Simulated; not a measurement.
# Lattice dynamics of AgBr (model cell, started as layered BN type), part 2 of 3

How does AgBr (model cell, started as layered BN type) vibrate, and is this structure a minimum?

DFT PBE, scalar-relativistic, plane waves, PAW; PAW set soft_1.

So far. Step 3 (Bringing the structure to rest): Little changed from the start: no atom moved by 0.005 Å and no cell edge by 0.1 %. The relaxed cell has a = 4.713, c = 6.201 Å (conventional setting).

The structure was built from a prototype and need not be the compound's stable phase.

## 4. Tight relaxation, k-mesh 6×6×4

Phonons need a cell at rest on their own settings, so the relaxation is repeated with tight tolerances on forces and stress on the k mesh and occupations of the first response run.

input.yaml reads:

```yaml
crystal:
  lattice:
    - [4.7134688954, 0.0, 0.0]
    - [-2.3567344477, 4.0819838033, 0.0]
    - [0.0, 0.0, 6.2006314807]
  atoms:
    - { symbol: Ag, position: [0.3333333333, 0.6666666667, 0.25] }
    - { symbol: Ag, position: [0.6666666667, 0.3333333333, 0.75] }
    - { symbol: Br, position: [0.6666666667, 0.3333333333, 0.25] }
    - { symbol: Br, position: [0.3333333333, 0.6666666667, 0.75] }
kpoints:
  mp_grid: { grid: [6, 6, 4] }
hamiltonian:
  xc: pbe
  pseudopotentials: { kind: paw, paw: { folder: soft_1 } }
scf:
  occupations: { method: fixed }
output:
  forces: true
  stress: true
  eigenvalues: true
  write_density: true
  write_potential: true
  elf: true
  volumetric_format: npy
relax:
  adjacent_minimum: "off"
  f_tol: 0.001
  max_steps: 60
  cell: { stress_tol: 0.01 }
```

Started as:

```
dft run input.yaml --threads 4 --pin off --max-ram 10240MiB --backend cpu --events-out ev --progress --plain --runs-dir out
```

Numbers of over 12 decimals in the logs are rounded to 6 here.

The log of the run:

```text
[...]
Crystal: 4 atoms, lattice volume = 119.302 Å³
Basis set: ecut = 420 eV, 2283 PW (Γ), exchange–correlation on 64×64×90 points (8 copies of the dense FFT grid, shifted against one another)
Bands: 32, of which v1, the nominal top of the filled ones, is band 26 counted from 1 (25 counted from 0)
Symmetry: 24 space group operations
[...]
k-points: 21 of 144
[...]
--- Relaxed structure (1 steps of the walk, 1 accepted, 1 SCFs on fresh bases) ---
[...]
cell:  # Å, volume = 119.3020 Å³
    - [4.713469, 0.0, 0.0]
    - [-2.356734, 4.081984, 0.0]
    - [0.0, 0.0, 6.2006314807]
  atoms:
    - { symbol: Ag, position: [0.333333, 0.666667, 0.25] }
    - { symbol: Ag, position: [0.666667, 0.333333, 0.75] }
    - { symbol: Br, position: [0.666667, 0.333333, 0.25] }
    - { symbol: Br, position: [0.333333, 0.666667, 0.75] }
[key lines of the parts left out:]
SCF converged after 7 iterations
Free energy (F): -20748.950846 eV
Fermi energy:    4.988263 eV
P = ⅓ Tr σ = 0.0034 GPa (0.034 kbar)
```

The job ended after 2.4 s (4 threads of Arm Neoverse V2, shared host; peak memory 0.47 GiB).

Little changed from the start: no atom moved by 0.005 Å and no cell edge by 0.1 %.

This step gave:

| Quantity | Value |
| --- | --- |
| pressure | 0.003363 GPa |

Valence density in the ac plane at fractional y = 0.333, with atoms of Ag and Br within 0.2 Å of it. It is the smooth field of the valence electrons, not physical close to the nuclei.

Values in e/Å³, 18 rows by 14 columns, each cell a mean:
```
 0  0  0  0  0  0  0  0  0  0  0  0  0  0
 0  0  0  0  0  0  0  0  1  1  1  0  0  0
 0  0  0  0  0  0  0  1  4  6  5  2  0  0
 0  0  0  0  0  0  0  3 10 16 12  4  1  0
 0  0  0  0  0  0  0  3 12 20 15  5  1  0
 0  0  0  0  0  0  0  2  6 10  7  2  1  0
 0  0  0  0  0  0  0  1  2  2  2  1  0  0
 0  0  0  0  0  0  0  0  0  0  0  0  0  0
 0  0  0  0  0  0  0  0  0  0  0  0  0  0
 0  0  0  0  0  0  0  0  0  0  0  0  0  0
 0  0  0  0  0  0  0  0  1  1  1  0  0  0
 0  0  0  0  0  0  0  1  1  1  1  1  0  0
 0  0  0  0  0  0  0  1  1  0  1  1  1  0
 0  0  0  0  0  0  1  1  1  0  0  1  1  0
 0  0  0  0  0  0  0  1  1  1  1  1  1  0
 0  0  0  0  0  0  0  1  1  1  1  1  0  0
 0  0  0  0  0  0  0  0  0  0  0  0  0  0
 0  0  0  0  0  0  0  0  0  0  0  0  0  0
```
Columns run along a (4.7 Å), rows up along c (6.2 Å). Atoms in or near the plane, at fractional coordinates: Ag at (0.67, 0.75), Br at (0.67, 0.25).

Electrostatic potential energy in the ac plane at fractional y = 0.333, with atoms of Ag and Br within 0.2 Å of it. With pseudopotentials it is smooth inside the atoms' cores, unlike the true potential.

Ten even steps from '_' (-47 eV) to '@' (10 eV), each cell a mean:
```
@@@@@@@@@@@@@@@@@@@@@@@@@@@@
@@@@@@@@@@@@@@%%##**##%%@@@@
@@@@@@@@@@@@@@**======**%%@@
@@@@@@@@@@@@%%==++##++==##@@
@@@@@@@@@@@@%%==++%%**==##@@
@@@@@@@@@@@@%%++==++==++%%@@
@@@@@@@@@@@@@@##**++++##@@@@
@@@@@@@@@@@@@@@@%%%%%%@@@@@@
@@@@@@@@@@@@@@@@@@@@@@@@@@@@
@@@@@@@@@@@@@@@@@@@@@@@@@@@@
@@@@@@@@@@@@@@@@######%%@@@@
@@@@@@@@@@@@@@**--..::**%%@@
@@@@@@@@@@@@%%--______::##@@
@@@@@@@@@@@@%%--______::##@@
@@@@@@@@@@@@%%++..____==%%@@
@@@@@@@@@@@@@@%%**==++##@@@@
@@@@@@@@@@@@@@@@@@%%%%@@@@@@
@@@@@@@@@@@@@@@@@@@@@@@@@@@@
```
Columns run along a (4.7 Å; values clipped at the 3rd and 97th percentile), rows up along c (6.2 Å). Atoms in or near the plane, at fractional coordinates: Ag at (0.67, 0.75), Br at (0.67, 0.25).

ELF in the ac plane at fractional y = 0.333, with atoms of Ag and Br within 0.2 Å of it. It is the smooth field of the valence electrons, not physical close to the nuclei.

Values, 18 rows by 14 columns, each cell a mean:
```
0.05 0.08 0.11 0.09 0.06 0.04 0.06 0.09 0.11 0.12 0.12 0.10 0.07 0.05
0.12 0.23 0.31 0.26 0.14 0.09 0.11 0.19 0.28 0.33 0.30 0.21 0.13 0.08
0.19 0.39 0.49 0.43 0.23 0.12 0.16 0.33 0.45 0.50 0.47 0.36 0.20 0.11
0.24 0.48 0.58 0.53 0.29 0.14 0.20 0.42 0.57 0.69 0.60 0.45 0.26 0.13
0.25 0.50 0.60 0.54 0.30 0.14 0.22 0.44 0.61 0.80 0.67 0.47 0.28 0.13
0.22 0.44 0.54 0.48 0.26 0.13 0.18 0.38 0.50 0.56 0.52 0.41 0.23 0.12
0.15 0.30 0.39 0.34 0.18 0.10 0.13 0.25 0.36 0.41 0.38 0.28 0.16 0.10
0.08 0.14 0.18 0.15 0.09 0.06 0.08 0.13 0.17 0.20 0.18 0.13 0.09 0.06
0.03 0.04 0.05 0.04 0.03 0.04 0.06 0.09 0.11 0.12 0.11 0.09 0.07 0.04
0.04 0.04 0.04 0.04 0.04 0.08 0.21 0.41 0.53 0.57 0.55 0.44 0.27 0.11
0.08 0.07 0.08 0.07 0.08 0.21 0.52 0.76 0.84 0.86 0.85 0.78 0.60 0.29
0.12 0.10 0.12 0.10 0.11 0.33 0.70 0.86 0.82 0.72 0.79 0.86 0.76 0.44
0.15 0.12 0.14 0.12 0.13 0.40 0.77 0.84 0.45 0.12 0.32 0.80 0.82 0.52
0.15 0.12 0.14 0.13 0.14 0.41 0.79 0.82 0.31 0.02 0.16 0.76 0.83 0.54
0.14 0.11 0.13 0.11 0.12 0.37 0.74 0.86 0.70 0.47 0.63 0.85 0.79 0.49
0.10 0.08 0.10 0.09 0.09 0.27 0.61 0.82 0.87 0.86 0.87 0.83 0.69 0.36
0.06 0.05 0.05 0.05 0.05 0.13 0.35 0.60 0.71 0.75 0.73 0.63 0.42 0.18
0.03 0.03 0.03 0.03 0.03 0.04 0.09 0.18 0.24 0.26 0.25 0.19 0.12 0.05
```
Columns run along a (4.7 Å), rows up along c (6.2 Å). Atoms in or near the plane, at fractional coordinates: Ag at (0.67, 0.75), Br at (0.67, 0.25).

The forces vanish by symmetry and the pressure is 0.003 GPa, within the tolerances set. The cell now holds 29.83 Å³/atom.

## 5. A first phonon run

The phonons are first tried on the mesh that the gap suggested.

input.yaml, the sections that differ from step 4:

```yaml
output:
  eigenvalues: true
phonons:
  method: dfpt
  dielectric: true
  rigid_motions: translations
  raman: true
# crystal, kpoints, hamiltonian, scf: as in step 4
# relax: removed
```

The log of the run:

```text
[...]
Crystal: 4 atoms, lattice volume = 119.302 Å³
Basis set: ecut = 420 eV, 2283 PW (Γ), exchange–correlation on 64×64×96 points (8 copies of the dense FFT grid, shifted against one another)
Bands: 32, of which v1, the nominal top of the filled ones, is band 26 counted from 1 (25 counted from 0)
Symmetry: 24 space group operations
k-points: 47 of 144 (irreducible under 2 space group operations, time reversal used)
[...]
ω (cm⁻¹)  modes    IR ((D/Å)²/amu)  static Raman (Å⁴/amu)  depolarisation
         28.15      1             0.0000                 0.0000               —
         29.87      2             0.0000                 0.2246           0.750
         80.90      1             1.8748                 0.0000               —
         91.86      1             0.0000                 0.0000               —
        112.60      2             3.8573                 0.0000               —
        121.92      2             0.0000                48.7722           0.750
[key lines of the parts left out:]
SCF converged after 10 iterations
Free energy (F): -20748.950846 eV
Fermi energy:    4.988266 eV
```

It took 4.6 min on 4 threads; peak memory 1.9 GiB.

This step gave:

```yaml
sum_rule_residual_before_enforcement: 9.18e-5 eV/Å²
miss_of_the_charge_sum_rule: 0.006089 e
estimated_error_of_the_dielectric_tensor: 0.01773
estimated_error_of_the_born_charges: 0.02463 e
point_group: 6/mmm
highest_optical_mode_at_the_zone_centre_no_lo_to_term: 121.9 cm⁻¹
lowest_optical_zone_centre_mode: -26.93 cm⁻¹
mean_high_frequency_dielectric_constant: 4.718
largest_born_charge_third_of_the_trace: 1.379 e
top_of_the_zone_centre_spectrum_with_the_field: 141.1 cm⁻¹
```

The highest optical mode at Γ without the field comes at 121.9 cm⁻¹, but the log warns of the mesh: “the force constants stand on the 6×6×4 k-mesh, whose period is 11.87 times the interband length at k = (0.0000, 0.0000, 0.0000), direct gap 1.171 eV, under 14: take them and everything formed from them as unconverged”.

## 6. Tight relaxation, k-mesh 9×9×6

The k mesh is raised to 9×9×6 since a zone-centre run on the first mesh warned that it was too coarse for the force constants, and the cell is relaxed again on it.

input.yaml, the sections that differ from step 5:

```yaml
kpoints:
  mp_grid: { grid: [9, 9, 6] }
output:
  forces: true
  stress: true
  eigenvalues: true
relax:
  adjacent_minimum: "off"
  f_tol: 0.001
  max_steps: 60
  cell: { stress_tol: 0.01 }
# crystal, hamiltonian, scf: as in step 5
# phonons: removed
```

The log of the run:

```text
[...]
Crystal: 4 atoms, lattice volume = 119.302 Å³
Basis set: ecut = 420 eV, 2283 PW (Γ), exchange–correlation on 64×64×90 points (8 copies of the dense FFT grid, shifted against one another)
Bands: 32, of which v1, the nominal top of the filled ones, is band 26 counted from 1 (25 counted from 0)
Symmetry: 24 space group operations
[...]
k-points: 48 of 486
[...]
--- Relaxed structure (1 steps of the walk, 1 accepted, 1 SCFs on fresh bases) ---
[...]
cell:  # Å, volume = 119.3020 Å³
    - [4.713469, 0.0, 0.0]
    - [-2.356734, 4.081984, 0.0]
    - [0.0, 0.0, 6.2006314807]
  atoms:
    - { symbol: Ag, position: [0.333333, 0.666667, 0.25] }
    - { symbol: Ag, position: [0.666667, 0.333333, 0.75] }
    - { symbol: Br, position: [0.666667, 0.333333, 0.25] }
    - { symbol: Br, position: [0.333333, 0.666667, 0.75] }
[key lines of the parts left out:]
SCF converged after 7 iterations
Free energy (F): -20748.951229 eV
Fermi energy:    4.987928 eV
P = ⅓ Tr σ = 0.0012 GPa (0.012 kbar)
```

The job ended after 4.9 s (4 threads; peak memory 0.51 GiB).

Little changed from the start: no atom moved by 0.005 Å and no cell edge by 0.1 %.

Numbers from this step:

| Quantity | Value |
| --- | --- |
| pressure | 0.001187 GPa |
| gap on the k-mesh | 1.172 eV |
| direct gap on mesh | 1.172 eV |

The forces vanish by symmetry and the pressure is 0.001 GPa, within the tolerances set. The cell now holds 29.83 Å³/atom.

## 7. Zone-centre response

The zone centre comes first: it holds the modes that light can see, as far as symmetry allows. The response to a homogeneous field gives the Born charges and the dielectric tensor, and its change with displacement the Raman tensors.

input.yaml, as its differences from that of step 6:

```diff
@@ -18,9 +18,7 @@
 output:
-  forces: true
-  stress: true
   eigenvalues: true
-relax:
-  adjacent_minimum: "off"
-  f_tol: 0.001
-  max_steps: 60
-  cell: { stress_tol: 0.01 }
+phonons:
+  method: dfpt
+  dielectric: true
+  rigid_motions: translations
+  raman: true
```

The log of the run:

```text
[...]
Crystal: 4 atoms, lattice volume = 119.302 Å³
Basis set: ecut = 420 eV, 2283 PW (Γ), exchange–correlation on 64×64×96 points (8 copies of the dense FFT grid, shifted against one another)
Bands: 32, of which v1, the nominal top of the filled ones, is band 26 counted from 1 (25 counted from 0)
Symmetry: 24 space group operations
k-points: 140 of 486 (irreducible under 2 space group operations, time reversal used)
[...]
SCF iter   1: F=—  HF=-20749.734455 eV  |F-HF|=—  |Δ(HF+E_count)|=         —  Δρ=3.96e-2  dr2=2.46e0  ethr=3.10e-3  ⟨swp⟩=4.2  Hψ=14198  notcnv=0  defer=552
[...]
SCF iter  10: F=-20748.951229 eV  HF=-20748.951229 eV  |F-HF|=1.31e-10  |Δ(HF+E_count)|=   3.10e-9  Δρ=2.12e-7  dr2=6.48e-11  ethr=1.00e-12  ⟨swp⟩=13.8  Hψ=32453  notcnv=0
SCF 1 converged in 10 iterations: F = -20748.951229 eV  dr2 = 6.48e-11
[...]
NSCF: frozen V_eff on 4 k-points
[...]
Bands: 27, of which v1, the nominal top of the filled ones, is band 26 counted from 1 (25 counted from 0)
k-points: 90
[...]
Eigensolver: Dense (90 Hₖ)
SCF iter   1: F=—  HF=-20748.925672 eV  |F-HF|=—  |Δ(HF+E_count)|=         —  Δρ=2.55e-4  dr2=1.04e-5  ethr=1.00e-1
[...]
SCF iter   7: F=-20748.925697 eV  HF=-20748.925697 eV  |F-HF|=7.28e-11  |Δ(HF+E_count)|=  4.66e-10  Δρ=1.01e-7  dr2=1.92e-11  ethr=1.00e-12
SCF 1 converged in 7 iterations: F = -20748.925697 eV  dr2 = 1.92e-11
[...]
SCF converged after 10 iterations
Free energy (F): -20748.951229 eV
[...]
Internal energy: -20748.951229 eV  (E = F + TS)
E sigma→0 (E₀):  -20748.951229 eV
Fermi energy:    4.987931 eV
[...]
--- Band table (eV; the first three rows and the last of 140) ---
  k-point 0: bands = [... 22 lower, 4.6308, 4.6308, 4.9879, 4.9879, 6.1596, 7.3688, 11.7400, 11.7400, ... 2 higher]
  k-point 1: bands = [... 22 lower, 4.6620, 4.6620, 4.9729, 4.9729, 6.5386, 7.5276, 11.6876, 11.6876, ... 2 higher]
  k-point 2: bands = [... 22 lower, 4.7431, 4.7431, 4.9244, 4.9244, 7.3780, 7.9126, 11.6397, 11.6397, ... 2 higher]
  k-point 139: bands = [... 22 lower, 3.6818, 3.6818, 4.7933, 4.7933, 9.6549, 9.6549, 10.5192, 10.5192, ... 2 higher]
[...]
ASR residual: 1.045e-4 → 0.000e0 eV/Å²; symmetrization residual: 8.386e-6 eV/Å²
  ASR residual per site (eV/Å²): 1.04e-4 1.04e-4 3.35e-5 3.35e-5
[...]
ε∞ (high-frequency dielectric tensor):
        4.771702     0.000000     0.000000
       -0.000000     4.771702     0.000000
        0.000000     0.000000     4.609624
[...]
Born effective charges Z* (e; rows j = field, columns β = displacement):
    site 0:
         1.38499    0.00000    0.00000
         0.00000    1.38499    0.00000
         0.00000    0.00000    1.36492
    site 1:
         1.38499    0.00000    0.00000
         0.00000    1.38499    0.00000
         0.00000    0.00000    1.36492
    site 2:
        -1.38499   -0.00000    0.00000
         0.00000   -1.38499    0.00000
         0.00000    0.00000   -1.36492
    site 3:
        -1.38499   -0.00000    0.00000
        -0.00000   -1.38499    0.00000
         0.00000    0.00000   -1.36492
  Z* charge neutrality: 7.866e-3 e pre-enforcement
[...]
optical modes at Γ without the LO–TO term, one row a degenerate level:
      ω (cm⁻¹)  modes    IR ((D/Å)²/amu)  static Raman (Å⁴/amu)  depolarisation
        -26.85      1             1.8727                 0.0000               —
         28.20      1             0.0000                 0.0000               —
         29.86      2             0.0000                 0.2239           0.750
         91.87      1             0.0000                 0.0000               —
        112.62      2             3.8564                 0.0000               —
        121.94      2             0.0000                48.7705           0.750
  optical modes at Γ + LO–TO along q̂ = [1.0000, 0.0000, 0.0000]:
      ω (cm⁻¹)  modes    IR ((D/Å)²/amu)  static Raman (Å⁴/amu)  depolarisation
        -26.85      1             1.8727                 0.0000               —
         28.20      1             0.0000                 0.0000               —
         29.86      2             0.0000                 0.2239           0.750
         91.87      1             0.0000                 0.0000               —
        112.62      1             1.9282                 0.0000               —
        121.94      2             0.0000                48.7705           0.750
        141.10      1             1.9282                 0.0000               —
  optical modes at Γ + LO–TO along q̂ = [0.0000, 1.0000, 0.0000]:
      ω (cm⁻¹)  modes    IR ((D/Å)²/amu)  static Raman (Å⁴/amu)  depolarisation
        -26.85      1             1.8727                 0.0000               —
         28.20      1             0.0000                 0.0000               —
         29.86      2             0.0000                 0.2239           0.750
         91.87      1             0.0000                 0.0000               —
        112.62      1             1.9282                 0.0000               —
        121.94      2             0.0000                48.7705           0.750
        141.10      1             1.9282                 0.0000               —
  optical modes at Γ + LO–TO along q̂ = [0.0000, 0.0000, 1.0000]:
      ω (cm⁻¹)  modes    IR ((D/Å)²/amu)  static Raman (Å⁴/amu)  depolarisation
         28.20      1             0.0000                 0.0000               —
         29.86      2             0.0000                 0.2239           0.750
         80.89      1             1.8727                 0.0000               —
         91.87      1             0.0000                 0.0000               —
        112.62      2             3.8564                 0.0000               —
        121.94      2             0.0000                48.7705           0.750
```

Run time: 7.7 min. Hardware: 4 threads; peak memory 2.4 GiB; 30 min of CPU time.

Numbers from this step:

| Item | Value |
| --- | --- |
| sum-rule residual before enforcement | 1.04e-4 eV/Å² |
| miss of the charge sum rule | 0.007866 e |
| estimated error of the dielectric tensor | 0.01429 |
| estimated error of the Born charges | 0.02450 e |
| lowest optical zone-centre mode | -26.85 cm⁻¹ |
| largest Born charge (third of the trace) | 1.378 e |

Without the LO-TO term. Patterns of degenerate modes are one choice out of their space. The modes at Γ (shares of kinetic energy by element, %) (negative means imaginary):

| mode | frequency (cm⁻¹) | symmetry | Ag % | Br % |
| --- | --- | --- | --- | --- |
| 1 | -26.9 | A2u | 43 | 57 |
| 2 | 0.0 | acoustic | 57 | 43 |
| 3 | 0.0 | acoustic | 57 | 43 |
| 4 | 0.0 | acoustic | 57 | 43 |
| 5 | 28.2 | B1g | 96 | 4 |
| 6 | 29.9 | E2g | 65 | 35 |
| 7 | 29.9 | E2g | 65 | 35 |
| 8 | 91.9 | B1g | 4 | 96 |
| 9 | 112.6 | E1u | 43 | 57 |
| 10 | 112.6 | E1u | 43 | 57 |
| 11 | 121.9 | E2g | 35 | 65 |
| 12 | 121.9 | E2g | 35 | 65 |

Displacements in mode 1 (-26.9 cm⁻¹), the largest set to 1:
```
Ag1  0.00  0.00 -0.74
Ag2  0.00  0.00 -0.74
Br3  0.00  0.00  1.00
Br4  0.00  0.00  1.00
```

Displacements in mode 12 (121.9 cm⁻¹), the largest set to 1:
```
Ag1 -0.63  0.00  0.00
Ag2  0.63  0.00  0.00
Br3  1.00  0.00  0.00
Br4 -1.00  0.00  0.00
```

Optical modes at the zone centre, without and with the macroscopic field of the longitudinal modes; each column is sorted by frequency, so a row need not hold one and the same mode. Modes with and without the field, by row:

| rank among optical modes | no field (cm⁻¹) | q along (1, 0, 0) (cm⁻¹) | q along (0, 0, 1) (cm⁻¹) |
| --- | --- | --- | --- |
| 1 | -26.9 | -26.9 | 28.2 |
| 2 | 28.2 | 28.2 | 29.9 |
| 3 | 29.9 | 29.9 | 29.9 |
| 4 | 29.9 | 29.9 | 80.9 |
| 5 | 91.9 | 91.9 | 91.9 |
| 6 | 112.6 | 112.6 | 112.6 |
| 7 | 112.6 | 121.9 | 112.6 |
| 8 | 121.9 | 121.9 | 121.9 |
| 9 | 121.9 | 141.1 | 121.9 |

Born charge (rows field, columns displacement) (e), principal values of the symmetric part by kind of site:

| atom | atoms with these values | low | middle | high | mean |
| --- | --- | --- | --- | --- | --- |
| Ag1 | 2 | 1.36 | 1.39 | 1.39 | 1.38 |
| Br3 | 2 | -1.39 | -1.39 | -1.36 | -1.38 |

In full for Ag1:

```
1.39 0.00 0.00
0.00 1.39 0.00
0.00 0.00 1.36
```

High-frequency dielectric tensor:

```
4.77 0.00 0.00
0.00 4.77 0.00
0.00 0.00 4.61
```

Transverse modes; imaginary modes are left out. Infrared lines, with heights relative to the strongest:

| position (cm⁻¹) | relative intensity |
| --- | --- |
| 28 | 0.0 |
| 30 | 0.0 |
| 92 | 0.0 |
| 113 | 100 |
| 122 | 0.0 |

Activity x (w_L - w)^4 (n + 1)/w, 532 nm, 300 K; imaginary modes are left out; the tensors are static ones, while 532 nm light lies above the computed direct gap, where resonance would change the heights; modes without the macroscopic field alone. Raman lines, with heights relative to the strongest:

| position (cm⁻¹) | relative intensity |
| --- | --- |
| 28 | 0.0 |
| 30 | 6.3 |
| 92 | 0.0 |
| 113 | 0.0 |
| 122 | 100 |

Before it was imposed, the acoustic sum rule was missed by 1.0e-4 eV/Å² and the charge sum rule by 0.0079 e. Small misses are needed for a sound result but don't prove that mesh and cutoff are converged. Against the first mesh the highest mode moved by +0.0 cm⁻¹. The lowest optical mode is imaginary, 26.9i cm⁻¹, so the energy falls along it.

[end of part 2 of 3]

[Logs are printed without paths, hosts, clocks, repeated set-up lines and the standing remarks that a program may print on its own settings, such as how far it seeks lower states.]

[Hosts, paths, dates, database ids (printed as entryN), source tags and the programs' standing remarks are cut or masked in the printed files.]
